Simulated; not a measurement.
# B2Pd (hypothetical, Fm-3m): phonons against volume, part 2 of 5

Wanted: mode Grüneisen parameters of B2Pd (hypothetical) and a free-energy fit over volumes. The crystal structure is hypothetical: it was made by swapping elements on a known structure type.

DFT PBE, scalar-relativistic, plane waves, PAW.

So far. Step 2 (A first coarse run): The start is under -17 GPa at this level and looks like a metal on this mesh.

### 4. Finding the static equilibrium

The vibrations must be taken about the equilibrium of this functional, not about the starting cell, so the structure is relaxed.

File input.yaml:

```yaml
crystal:
  lattice:
    - [0.0, 2.5207816441, 2.5207816441]
    - [2.5207816441, 0.0, 2.5207816441]
    - [2.5207816441, 2.5207816441, 0.0]
  atoms:
    - { symbol: B, position: [0.25, 0.25, 0.25] }
    - { symbol: B, position: [0.75, 0.75, 0.75] }
    - { symbol: Pd, position: [0.0, 0.0, 0.0] }
kpoints:
  mp_grid: { grid: [14, 14, 14] }
hamiltonian:
  xc: pbe
scf:
  occupations: { method: gaussian, width: 0.1 }
output:
  forces: true
  stress: true
  eigenvalues: true
  write_density: true
  write_potential: true
  elf: true
  volumetric_format: npy
relax:
  adjacent_minimum: "off"
  f_tol: 0.005
  max_steps: 80
  cell: { stress_tol: 0.05 }
```

Run with:

```sh
$ dft run input.yaml --threads 4 --pin off --max-ram 8192MiB --backend cpu --events-out ev --progress --plain --runs-dir out
```

Numbers of over 12 decimals in the logs are rounded to 6 here.

Output:

```text
[...]
Crystal: 3 atoms, lattice volume = 32.036 Å³
Basis set: ecut = 420 eV, 609 PW (Γ), exchange–correlation on 48×48×48 points (8 copies of the dense FFT grid, shifted against one another)
Bands: 16, of which v1, the nominal top of the filled ones, is band 12 counted from 1 (11 counted from 0)
Symmetry: 48 space group operations
[...]
k-points: 104 of 2744
[...]
SCF iter   1: F=—  HF=-7282.254459 eV  |F-HF|=—  |Δ(HF+E_count)|=         —  Δρ=1.56e-2  dr2=9.62e-2  ethr=1.77e-3  ⟨swp⟩=5.5  Hψ=8061  notcnv=0
[...]
SCF iter   6: F=-7282.235824 eV  HF=-7282.235824 eV  |F-HF|=1.85e-8  |Δ(HF+E_count)|=   8.54e-7  Δρ=8.97e-6  dr2=3.57e-8  ethr=4.17e-10  ⟨swp⟩=10.4  Hψ=11472  notcnv=0
SCF 1 converged in 6 iterations: F = -7282.235824 eV  dr2 = 3.57e-8
[...]
relax step   1: F+E_penalty+E_count = -7282.23582369 eV  Δ(F+E_penalty+E_count) = +0.000e0 eV  max|allowed force component| = 1.696e-17 eV/Å  Δτ_max = 0.0000 Å  P = +0.457 GPa  Ω = 32.036 Å³  (6 SCF iters, dr2 threshold 1.00e-7 eV, accepted)
Crystal: 3 atoms, lattice volume = 32.099 Å³
[...]
SCF iter   4: F=-7282.235856 eV  HF=-7282.235856 eV  |F-HF|=2.17e-8  |Δ(HF+E_count)|=   4.48e-7  Δρ=1.10e-5  dr2=4.41e-8  ethr=1.25e-9  ⟨swp⟩=6.4  Hψ=10398  notcnv=0
SCF 2 converged in 4 iterations: F = -7282.235856 eV  dr2 = 4.41e-8
relax step   2: F+E_penalty+E_count = -7282.23585640 eV  Δ(F+E_penalty+E_count) = -3.271e-5 eV  max|allowed force component| = 1.388e-16 eV/Å  Δτ_max = 0.0000 Å  P = +0.053 GPa  Ω = 32.099 Å³  energy of the carried Pulay correction = -6.725e-5 eV  (4 SCF iters, dr2 threshold 3.00e-7 eV, accepted)
Crystal: 3 atoms, lattice volume = 32.107 Å³
[...]
SCF iter   4: F=-7282.235849 eV  HF=-7282.235849 eV  |F-HF|=2.61e-9  |Δ(HF+E_count)|=   5.68e-9  Δρ=2.72e-6  dr2=3.49e-9  ethr=2.98e-11  ⟨swp⟩=5.7  Hψ=9463  notcnv=0
SCF 3 converged in 4 iterations: F = -7282.235849 eV  dr2 = 3.49e-9
relax step   3: F+E_penalty+E_count = -7282.23584889 eV  Δ(F+E_penalty+E_count) = +7.513e-6 eV  max|allowed force component| = 1.064e-16 eV/Å  Δτ_max = 0.0000 Å  P = +0.000 GPa  Ω = 32.107 Å³  energy of the carried Pulay correction = -7.617e-5 eV  (4 SCF iters, dr2 threshold 7.15e-9 eV, accepted)
[...]
SCF iter   5: F=-7282.235919 eV  HF=-7282.235919 eV  |F-HF|=0.00e0  |Δ(HF+E_count)|=  9.28e-11  Δρ=8.85e-8  dr2=1.78e-12  ethr=1.00e-12  ⟨swp⟩=4.2  Hψ=7752  notcnv=0
SCF 4 converged in 5 iterations: F = -7282.235919 eV  dr2 = 1.78e-12
relax step   4: F+E_penalty+E_count = -7282.23591904 eV  Δ(F+E_penalty+E_count) = -7.015e-5 eV  max|allowed force component| = 1.295e-16 eV/Å  Δτ_max = 0.0000 Å  P = +0.000 GPa  Ω = 32.107 Å³  stress off target by 4.33e-4 GPa  SCF on the basis re-selected at this cell (its energy is not comparable with the rows above)  (5 SCF iters)
basis re-selected at this cell: Δ(F+E_penalty+E_count) = -7.015e-5 eV, ΔP = +0.000 GPa vs the last step (what re-selecting the basis moved, of the pressure what is left beyond the Pulay correction that the steps carried, after the strain that the cell walked since its last selection, with what the two solves' SCF thresholds leave and, on support functions, any second-order correction that the steps lacked; it is no m [...]
SCF converged after 5 iterations
Free energy (F): -7282.235919 eV
[...]
Internal energy: -7282.229320 eV  (E = F + TS)
E sigma→0 (E₀):  -7282.232620 eV
Entropy (-TS):   -0.006599 eV (-2.200 meV/atom)
Fermi energy:    13.903855 eV
[...]
--- Stress (GPa, compression-positive) ---
        0.000433       0.000000       0.000000
        0.000000       0.000433       0.000000
        0.000000       0.000000       0.000433
  P = ⅓ Tr σ = 0.0004 GPa (0.004 kbar)
--- Band table (eV; the first three rows and the last of 104) ---
  k-point 0: bands = [... 8 lower, 9.8511, 9.8511, 14.5306, 18.4247, 18.4247, 18.4247, 18.8864, 18.8864]
  k-point 1: bands = [... 8 lower, 9.8285, 9.8285, 14.6487, 17.8184, 18.2000, 18.2000, 18.8804, 18.8965]
  k-point 2: bands = [... 8 lower, 9.7764, 9.7764, 14.8856, 16.6171, 17.6162, 17.6162, 18.7925, 18.9358]
  k-point 103: bands = [... 8 lower, 9.5198, 10.3010, 10.6785, 10.9366, 12.9022, 18.2981, 19.2535, 20.4077]
--- Relaxed structure (3 steps of the walk, 3 accepted, 1 SCFs on fresh bases) ---
[...]
cell:  # Å, volume = 32.1069 Å³
    - [0, 2.522645, 2.522645]
    - [2.522645, 0, 2.522645]
    - [2.522645, 2.522645, 0]
  atoms:
    - { symbol: B, position: [0.25, 0.25, 0.25] }
    - { symbol: B, position: [0.75, 0.75, 0.75] }
    - { symbol: Pd, position: [0, 0, 0] }
```

Run time: 2.8 s. Hardware: 4 threads of Arm Neoverse V2, shared host; peak memory 0.36 GiB; 9.9 s of CPU time.

Little changed from the start: no atom moved by 0.005 Å and no cell edge by 0.1 %.

Numbers from this step:

```yaml
pressure: 4.33e-4 GPa
volume_per_atom: 10.70 Å³
```

Valence density in the ac plane of a cell with a along [110], b along [-110] and c along [001] of the cube at fractional y = 0.000, with atoms of B and Pd within 0.2 Å of it. It is the smooth field of the valence electrons, not physical close to the nuclei.

Ten steps, logarithmic in the rise over the least value, from '_' (0 e/Å³) to '@' (13 e/Å³), each cell a mean:
```
@@%%++--::::::==##@@@@%%++--::::::==##@@
##**==----------++####**==----------++##
==----------------====----------------==
..::::----::--::::....::::----::--::::..
__....::------::..____....::------::..__
____..::::--::..________..::::--::..____
______..::::....__________..::::....____
______..::::::..__________..::::::..____
____..::----::....______..::----::....__
....::--------::........::--------::....
::::::----::----::::::::::----::----::::
**==------------==++**==------------==++
@@##==----------**%%@@##==----------**%%
@@@@**--::::::==##@@@@@@**--::::::==##@@
```
Columns run along a (7.1 Å), rows up along c (5.0 Å), edges of the conventional cell, whose origin can differ from the input's. Atoms in or near the plane, at fractional coordinates: B at (0.25, 0.25), B at (0.75, 0.25), B at (0.25, 0.75), B at (0.75, 0.75), Pd at (0.00, 0.00), Pd at (0.50, 0.00).

Electrostatic potential energy in the ac plane of a cell with a along [110], b along [-110] and c along [001] of the cube at fractional y = 0.000, with atoms of B and Pd within 0.2 Å of it. With pseudopotentials it is smooth inside the atoms' cores, unlike the true potential.

Ten even steps from '_' (-55 eV) to '@' (18 eV), each cell a mean:
```
__::**%%@@@@@@##==____::**%%@@@@@@##==__
--++##%%##**##%%**==--++##%%##**##%%**==
##%%%%**::..==%%%%%%##%%%%**::..==%%%%%%
@@@@@@**..__--%%@@@@@@@@@@**..__--%%@@@@
@@@@@@##==--**%%@@@@@@@@@@##==--**%%@@@@
@@@@@@@@%%%%%%@@@@@@@@@@@@@@%%%%%%@@@@@@
@@@@@@@@@@@@@@@@@@@@@@@@@@@@@@@@@@@@@@@@
@@@@@@@@@@@@@@@@@@@@@@@@@@@@@@@@@@@@@@@@
@@@@@@%%##**%%@@@@@@@@@@@@%%##**%%@@@@@@
@@@@@@##::..==%%@@@@@@@@@@##::..==%%@@@@
@@@@%%**..__--%%@@@@@@@@%%**..__--%%@@@@
**##%%##==--**%%%%****##%%##==--**%%%%**
..--##%%%%%%%%%%++::..--##%%%%%%%%%%++::
__..++%%@@@@@@##--____..++%%@@@@@@##--__
```
Columns run along a (7.1 Å; values clipped at the 3rd and 97th percentile), rows up along c (5.0 Å), edges of the conventional cell, whose origin can differ from the input's. Atoms in or near the plane, at fractional coordinates: B at (0.25, 0.25), B at (0.75, 0.25), B at (0.25, 0.75), B at (0.75, 0.75), Pd at (0.00, 0.00), Pd at (0.50, 0.00).

ELF in the ac plane of a cell with a along [110], b along [-110] and c along [001] of the cube at fractional y = 0.000, with atoms of B and Pd within 0.2 Å of it. It is the smooth field of the valence electrons, not physical close to the nuclei.

Values, 8 rows by 16 columns, each cell a mean:
```
0.48 0.42 0.38 0.57 0.58 0.46 0.38 0.46 0.48 0.42 0.38 0.57 0.58 0.46 0.38 0.46
0.31 0.34 0.60 0.34 0.21 0.57 0.43 0.30 0.31 0.34 0.60 0.34 0.21 0.57 0.43 0.30
0.13 0.26 0.46 0.35 0.31 0.47 0.34 0.16 0.13 0.26 0.46 0.35 0.31 0.47 0.34 0.16
0.02 0.08 0.28 0.50 0.54 0.37 0.14 0.03 0.02 0.08 0.28 0.50 0.54 0.37 0.14 0.03
0.04 0.11 0.33 0.53 0.56 0.41 0.18 0.05 0.04 0.11 0.33 0.53 0.56 0.41 0.18 0.05
0.17 0.30 0.51 0.27 0.17 0.45 0.40 0.20 0.17 0.30 0.51 0.27 0.17 0.45 0.40 0.20
0.39 0.35 0.57 0.45 0.35 0.62 0.40 0.36 0.39 0.35 0.57 0.45 0.35 0.62 0.40 0.36
0.41 0.44 0.34 0.50 0.55 0.38 0.39 0.46 0.41 0.44 0.34 0.50 0.55 0.38 0.39 0.46
```
Columns run along a (7.1 Å), rows up along c (5.0 Å), edges of the conventional cell, whose origin can differ from the input's. Atoms in or near the plane, at fractional coordinates: B at (0.25, 0.25), B at (0.75, 0.25), B at (0.25, 0.75), B at (0.75, 0.75), Pd at (0.00, 0.00), Pd at (0.50, 0.00).

### 5. Tight relaxation

The thresholds are tightened for a last relaxation ahead of the phonons, and where mesh or smearing change with them the cell follows.

File input.yaml:

```yaml
crystal:
  lattice:
    - [0.0, 2.5226448839, 2.5226448839]
    - [2.5226448839, 0.0, 2.5226448839]
    - [2.5226448839, 2.5226448839, 0.0]
  atoms:
    - { symbol: B, position: [0.25, 0.25, 0.25] }
    - { symbol: B, position: [0.75, 0.75, 0.75] }
    - { symbol: Pd, position: [0.0, 0.0, 0.0] }
kpoints:
  mp_grid: { grid: [16, 16, 16] }
hamiltonian:
  xc: pbe
scf:
  occupations: { method: methfessel_paxton, width: 0.15 }
output:
  forces: true
  stress: true
  eigenvalues: true
relax:
  adjacent_minimum: "off"
  f_tol: 0.001
  max_steps: 60
  cell: { stress_tol: 0.01 }
```

Output:

```text
[...]
Crystal: 3 atoms, lattice volume = 32.107 Å³
Basis set: ecut = 420 eV, 609 PW (Γ), exchange–correlation on 48×48×48 points (8 copies of the dense FFT grid, shifted against one another)
Bands: 16, of which v1, the nominal top of the filled ones, is band 12 counted from 1 (11 counted from 0)
Symmetry: 48 space group operations
[...]
k-points: 145 of 4096
[...]
k-point 144: bands = [... 8 lower, 9.5193, 10.4939, 10.4939, 10.9341, 12.9324, 18.7454, 18.7454, 20.3846]
--- Relaxed structure (2 steps of the walk, 2 accepted, 1 SCFs on fresh bases) ---
[...]
cell:  # Å, volume = 32.1117 Å³
    - [0, 2.522770, 2.522770]
    - [2.522770, 0, 2.522770]
    - [2.522770, 2.522770, 0]
  atoms:
    - { symbol: B, position: [0.25, 0.25, 0.25] }
    - { symbol: B, position: [0.75, 0.75, 0.75] }
    - { symbol: Pd, position: [0, 0, 0] }
[key lines of the parts left out:]
SCF converged after 6 iterations
Free energy (F): -7282.231297 eV
Fermi energy:    13.912398 eV
P = ⅓ Tr σ = 0.0044 GPa (0.044 kbar)
```

Run time: 2.9 s. Hardware: 4 threads; peak memory 0.36 GiB.

Little changed from the start: no atom moved by 0.005 Å and no cell edge by 0.1 %.

Numbers from this step:

- pressure: 0.004388 GPa

The residual pressure is 0.0044 GPa, small enough for phonons.

(Part 2 of 5 ends here.)

[Logs are printed without paths, hosts, clocks, repeated set-up lines and the standing remarks that a program may print on its own settings, such as how far it seeks lower states.]

[Hosts, paths, dates, database ids (printed as entryN), source tags and the programs' standing remarks are cut or masked in the printed files.]

[A step with changed settings may run another functional than the one named; its input shows which.]

[Of the runs on displaced cells, only some may be shown.]
